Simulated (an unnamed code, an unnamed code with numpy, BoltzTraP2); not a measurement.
## InGaP2 (invented, CuAu-ordered zincblende type): Seebeck coefficient, 300 K against p-type doping, fitted and tested on a withheld row

System: InGaP2 (invented, CuAu-ordered zincblende type), 1 Ga, 1 In and 2 P in the cell, space group P-4m2. Cell as run: a = 4.042, b = 4.042, c = 5.766 Å, angles 90.0, 90.0, 90.0°, 4 atoms. From the study “Band extrema and thermoelectric coefficients of InGaP2 (invented, CuAu-ordered zincblende type)”.

Method: DFT PBE, scalar-relativistic, plane waves, PAW (unnamed code). Settings shared by all rows: cutoff 420 eV. Semilocal functionals usually give gaps that are too small, and light masses that are too light along with them. Spin–orbit coupling is left out, which can shift and split bands of the heavier elements. The structure was built on a prototype and is not known to exist; its stability against other structures was not tested.

Boltzmann transport in rigid bands with a constant relaxation time, without phonon drag. Mean of the diagonal.

The table, with one value held back:

| p-type doping (cm⁻³) | Seebeck coefficient, 300 K (μV/K) |
| --- | --- |
| 1.000e17 | 692.5 |
| 1.000e18 | 494.4 |
| 3.000e18 | ? |
| 1.000e19 | 298.8 |
| 3.000e19 | 211.2 |
| 1.000e20 | 133.3 |
| 3.000e20 | 89.8 |
| 1.000e21 | 48.3 |

Q: What Seebeck coefficient, 300 K should the row at p-type doping = 3.000e18 cm⁻³ hold? Fit a suitable law to the other rows.

**Law.** For a non-degenerate semiconductor the Seebeck coefficient moves by (k/e) ln 10 = 198 μV/K for each decade of carriers, a straight line in log10 n. Only rows with |S| over 200 μV/K (a picked bound, near the onset of degeneracy) and past any maximum of |S| are used. In symbols, S = c0 + c1 log10 n, with Seebeck coefficient, 300 K in μV/K.

**Fit.** Least squares on 4 rows: the means are 18.3693 for log10 n and 424.225 for the value; the sums about the means are Sxx = 3.63615 and Sxy = -708.338. So c1 = Sxy/Sxx = -194.805 and c0 = 424.225 − c1 × 18.3693 = 4002.64.

| p-type doping (cm⁻³) | log10 n | computed | fit | computed − fit |
| --- | --- | --- | --- | --- |
| 1.000e17 | 17 | 692.5 | 690.95 | 1.55 |
| 1.000e18 | 18 | 494.4 | 496.15 | -1.75 |
| 1.000e19 | 19 | 298.8 | 301.34 | -2.54 |
| 3.000e19 | 19.477 | 211.2 | 208.42 | 2.78 |

The slope is -195 μV/K a decade, 98 % of the non-degenerate 198.

**Prediction.** At p-type doping = 3.000e18 cm⁻³, log10 n = 18.477, so the law predicts 403.23 μV/K. The computed value is 400.3 μV/K, 2.93 below the prediction (0.7 % of it). The row lies between fitted rows, so this is an interpolation. The miss is 1.3 times the rms residual of the fit, 2.22.

Measured cost of this study's runs, whether or not they are used above (unnamed code, PBE, InGaP2, 4 atoms, cutoff 420 eV), all on 2 threads of Arm Neoverse V2, shared host:

| run | k-mesh | dense mesh | runs | wall time |
| --- | --- | --- | --- | --- |
| SCF | 4×4×4 | – | 1 | 1.8 s |
| cell relaxation | 6×6×4 | – | 1 | 13 s |
| cell relaxation | 8×8×6 | – | 2 | 16 to 27 s each |
| SCF, dense-mesh levels and bands, from a saved state | 8×8×6 | 14×14×10 | 1 | 31 s |
| SCF and states at listed k-points, from a saved state | 8×8×6 | – | 3 | 8.7 to 28 s each |

[Hosts, paths, dates, database ids (printed as entryN), source tags and the programs' standing remarks are cut or masked in the printed files.]
